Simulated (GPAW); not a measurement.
Two runs on PtSe2 (1T monolayer).

The cell holds 3 atoms: 1 Pt and 2 Se. Its edges and angles: a = 3.669 Å, b = 3.669 Å, c = 14.100 Å, α = 90.0°, β = 90.0°, γ = 120.0°. Vacuum lies along c.

```xyz
3
Lattice="3.6686 0.0000 0.0000 -1.8343 3.1771 0.0000 0.0000 0.0000 14.1000" Properties=species:S:1:pos:R:3
Pt    0.0000    0.0000    7.0500
Se    0.0000    2.1181    8.3416
Se    1.8343    1.0590    5.7584
```

The structure was relaxed with LDA. The runs that relaxed it are not among those shown. Spin-orbit coupling is left out unless a run names it.

The first (GPAW, one-shot HSE06 on LDA, PAW, 9×9×1 mesh, static) moved the gap on the mesh from 1.35 eV to 1.90 eV.

Q: What gap does the second give (GPAW, G0W0 on LDA, PAW, 9×9×1 mesh, 124 bands, screening to 48 eV, full frequency, Hilbert transform)?

2.35 eV, that is +0.45 eV from the first. The hybrid holds a fixed share of exchange, while G0W0 computes the screening of this system.

These stock PAW sets were not made for GW; the filled d or f shell of Se lies in the frozen core, which bears on start and correction.

In the G0W0 run levels were corrected at 2 k points alone, so a gap called «on the mesh» is the least over those, and an edge elsewhere would be missed.

Measured cost of this study's runs, whether or not they are used above (GPAW, PtSe2, 3 atoms, k-mesh 9×9×1, cutoff 450 eV), all on 4 MPI ranks of Arm Neoverse V1, shared host:

| run | level | bands | screening cutoff | frequencies | wall time |
| --- | --- | --- | --- | --- | --- |
| SCF | LDA | – | – | – | 7.4 s |
| states at fixed density | LDA | 277 | – | – | 2 min |
| G0W0 | LDA | 124 | 48 eV | full frequency | 2.6 min |
| hybrid levels | HSE06 on LDA | – | – | – | 4.8 s |

Each time is that of one step. Some steps read the files of earlier runs, which need not all be listed here.

[Paths, hosts, dates, memory and timing lines, banners, echoed tables and standing remarks are left out of the program output.]

[Logs are printed without paths, hosts, clocks, repeated set-up lines and the standing remarks that a program may print on its own settings, such as how far it seeks lower states.]

[Runs of the session that timed out or met a known fault of the program may be left out.]

[Hosts, paths, dates, database ids (printed as entryN), source tags and the programs' standing remarks are cut or masked in the printed files.]
